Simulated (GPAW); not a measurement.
# TlBr (honeycomb monolayer): changed settings of a GW run in GPAW

A base run on TlBr (honeycomb monolayer), then changed inputs.

Method: PBE and many-body steps on it, plane waves, in GPAW 26.7.0.

## (1) The starting structure

The cell holds 2 atoms: 1 Tl and 1 Br. Its edges and angles: a = 5.256 Å, b = 5.256 Å, c = 11.400 Å, α = 90.0°, β = 90.0°, γ = 120.0°. Vacuum lies along c.

As a file:

```xyz
2
Lattice="5.2558 0.0000 0.0000 -2.6279 4.5517 0.0000 0.0000 0.0000 11.4000" Properties=species:S:1:pos:R:3
Tl    0.0000    3.0344    5.3196
Br    2.6279    1.5172    6.0805
```

The structure was relaxed with PBE. The runs that relaxed it are not among those shown. Spin-orbit coupling is left out unless a step names it.

## (2) Base

This step: GPAW 26.7.0; G0W0 on PBE, plane waves, PAW.

Now the one-shot GW correction: screening in the RPA, then the self-energy of the levels asked for.

The input, run.py:

```python
import json
import numpy as np
from gpaw.mpi import world
from gpaw.response.g0w0 import G0W0

gw = G0W0('full.gpw',
    filename='gw',
    kpts=[0, 4, 6],
    bands=(8, 12),
    ecut=24,
    nbands=72,
    truncation='2D',
    integrate_gamma='sphere',
    q0_correction=True,
    frequencies={'type': 'nonlinear', 'domega0': 0.15, 'omega2': 15.0},
    eta=0.1,
    nblocksmax=True)
gw.calculate()
res = {mode: {k: v for k, v in r.items() if k != 'sigma_eskwn'}
       for mode, r in gw.all_results.items()}

if world.rank == 0:
    with open('result.json', 'w') as f:
        json.dump(res, f, default=lambda x: x.tolist())
```

On the command line:

```console
$ mpirun -n 4 gpaw python run.py
```

Numbers of over 12 decimals in the logs are rounded to 6 here.

Log:

```text
Using integrator: PointIntegrator
NonLinearFrequencyDescriptor(from 0.000 to 38.882 eV, 126 points)
Nonperiodic BCs:  [False False  True]
Using integrator: PointIntegrator
NonLinearFrequencyDescriptor(from 0.000 to 38.882 eV, 126 points)
Nonperiodic BCs:  [False False  True]
Applying analytical 2D correction to W:
    Evaluating Gamma point contribution to W on a 15x15x1 grid
  ___  _ _ _
 |   || | | |
 | | || | | |
 |__ ||_____|
 |___|

BZ k-points: Symmetries present (total): 6

  [... matrices ...]
36 k-points: 6 x 6 x 1 Monkhorst-Pack grid + [1/12,1/12,0.000000]
7 k-points in the irreducible part of the Brillouin zone
       k-points in crystal coordinates                weights
   0:     0.00000000    0.00000000    0.00000000          1/36
   1:     0.16666667    0.00000000    0.00000000          6/36
   2:     0.33333333   -0.16666667    0.00000000          6/36
   3:     0.33333333    0.00000000    0.00000000          6/36
   4:     0.33333333    0.33333333    0.00000000          2/36
   5:     0.50000000    0.33333333    0.00000000         12/36
   6:     0.50000000    0.50000000    0.00000000          3/36

Distributing spins, k-points and bands (1 x 3 x 4) over 1 process
Number of blocks: 4

Quasi particle states:
k-points (IBZ indices): [0, 4, 6]
Band range: (8, 12)
  [... matrices ...]
Computational parameters:
Plane wave cut-off: 24 eV
Number of bands: 72
Coulomb cutoff: 2D
Broadening: 0.1 eV

fxc modes: GW
Kernel: RPA
Using full-frequency real axis integration
Summing all q:

Calculating screened Coulomb potential
2D Coulomb truncation
NonLinearFrequencyDescriptor(from 0.000 to 38.882 eV, 126 points)
Removing empty qpoint cache files...

Calculating chi0 body with:
    Ground state adapter containing:
    Number of spins: 1
    Number of kpoints: 36
    Number of irreducible kpoints: 7
    Number of completely occupied states: 10
    Number of partially occupied states: 10
    Occupied states memory: 6.229248046875 M / cpu

    Linear response parametrization:
    q_c: [1.3877787807814457e-17, 1.3877787807814457e-17, 0.0]
    Number of frequency points: 126
    Planewave cutoff: 24.0
    Number of bands: 72
    Number of planewaves: 69
    Broadening (eta): 0.1
    comm.size: 4
    kncomm.size: 1
    blockcomm.size: 4

    Memory estimate of potentially large arrays:
        chi0_wGG: 2.288383 M / cpu
Integrating chi0 body.

Symmetries of q_c:
    Direct symmetries (Uq -> q): 6
    Indirect symmetries (TUq -> q): 6
In total 12 allowed symmetries.

  [... matrices ...]
7 groups of equivalent kpoints. 80.555556% reduction.

Integral kind: spectral function
Integrating chi0 head and wings.

Symmetries of q_c:
    Direct symmetries (Uq -> q): 6
    Indirect symmetries (TUq -> q): 6
In total 12 allowed symmetries.

  [... matrices ...]
7 groups of equivalent kpoints. 80.555556% reduction.

Integral kind: spectral function wings

Calculating chi0 body with:
    Ground state adapter containing:
    Number of spins: 1
    Number of kpoints: 36
    Number of irreducible kpoints: 7
    Number of completely occupied states: 10
    Number of partially occupied states: 10
[... the further q-points ...]

Results:
f:      Occupation numbers
eps:     KS-eigenvalues [eV]
vxc:     KS vxc [eV]
exx:     Exact exchange [eV]
sigma:   Self-energies [eV]
dsigma:  Self-energy derivatives
Z:       Renormalization factors
qp:      QP-energies [eV]

k-point 0 (0): (0.000, 0.000, 0.000)                GW
band       f     eps     vxc     exx   sigma  dsigma       Z      qp
                                                                   GW
   8   1.000  -4.808 -15.166 -18.921   2.260  -0.316   0.760  -5.943
   9   1.000  -4.432 -14.267 -18.018   2.098  -0.297   0.771  -5.706
  10   0.000  -0.334  -7.628  -4.493  -1.476  -0.198   0.835   1.050
  11   0.000   1.062 -10.140  -6.258  -1.770  -0.213   0.824   2.803

k-point 1 (4): (0.333, 0.333, 0.000)                GW
band       f     eps     vxc     exx   sigma  dsigma       Z      qp
                                                                   GW
   8   1.000  -4.567 -14.502 -18.500   2.296  -0.314   0.761  -5.862
   9   1.000  -3.605 -15.504 -18.149   1.525  -0.265   0.790  -4.491
[...]
k-point 2 (6): (0.500, 0.500, 0.000)                GW
band       f     eps     vxc     exx   sigma  dsigma       Z      qp
                                                                   GW
[...]
9   1.000  -3.853 -15.085 -17.944   1.597  -0.267   0.789  -4.850
  10   0.000  -0.317  -7.925  -4.553  -1.668  -0.192   0.839   1.113
  11   0.000   0.777  -9.583  -6.095  -1.598  -0.210   0.827   2.340
```

Run time: 46 s. Hardware: 4 MPI ranks of Arm Neoverse V1, shared host; peak memory 2.1 GiB; 3.1 min of CPU time.

Numbers from this step:

| Item | Value |
| --- | --- |
| G0W0 gap on the points computed | 5.541 eV |
| least direct G0W0 gap on the computed points | 5.962 eV |
| Z at the valence top | 0.7904 |
| Z at the conduction bottom | 0.8349 |
| starting gap on the mesh | 3.271 eV |
| k of the valence top | 0.3333, 0.3333, 0 |
| k of the conduction bottom | 0, 0, 0 |

The gap on the mesh goes from 3.27 eV to 5.54 eV, a correction of +2.27 eV.

## (3) More bands than the file holds

run.py, as its differences from that of step 2:

```diff
@@ -9,4 +9,4 @@
     bands=(8, 12),
-    ecut=24,
-    nbands=72,
+    ecut=32,
+    nbands=1359,
     truncation='2D',
```

On the command line:

```console
$ mpirun -n 4 gpaw python run.py
```

Log:

```text

--- the script ended with ---
AssertionError: (1359, 453)
```

Wall time 13 s (4 MPI ranks); peak memory 0.78 GiB.

The run stopped with an error after 13 s.

The fault put into this input: more bands than the file holds.

## (4) The runs together

Times are wall times on 4 MPI ranks of Arm Neoverse V1, shared host, good to a factor of about two.

```csv
run,mesh,bands,screening cutoff (eV),DFT gap (eV),gap on the mesh (eV),direct (eV),time
base,6×6×1,72,24,3.271,5.541,5.962,46 s
```

## (5) Outcome

* base: 5.541 eV
* known limits: not at the basis limit; no spin-orbit coupling

In words: Bands and cutoff are finite, so the gap is not at the basis limit. The miss can reach some tenths of an eV and take either sign; the mesh is an error of its own. These stock PAW sets were not made for GW; the filled d or f shell of Br lies in the frozen core, which bears on start and correction. In the G0W0 run levels were corrected at 3 k points alone, so a gap called «on the mesh» is the least over those, and an edge elsewhere would be missed. Mesh or cutoff lie under what a gap needs, so these runs test behaviour and cost; their gaps are not to be quoted. Where an edge is built on 6p states of lead, bismuth or thallium, scalar-relativistic gaps usually stand too wide, by a few tenths to over one eV. The many-body steps are scalar-relativistic: spin-orbit coupling is not in them.

[Paths, hosts, dates, memory and timing lines, banners, echoed tables and standing remarks are left out of the program output.]

[Logs are printed without paths, hosts, clocks, repeated set-up lines and the standing remarks that a program may print on its own settings, such as how far it seeks lower states.]

[Runs of the session that timed out or met a known fault of the program may be left out.]

[Hosts, paths, dates, database ids (printed as entryN), source tags and the programs' standing remarks are cut or masked in the printed files.]
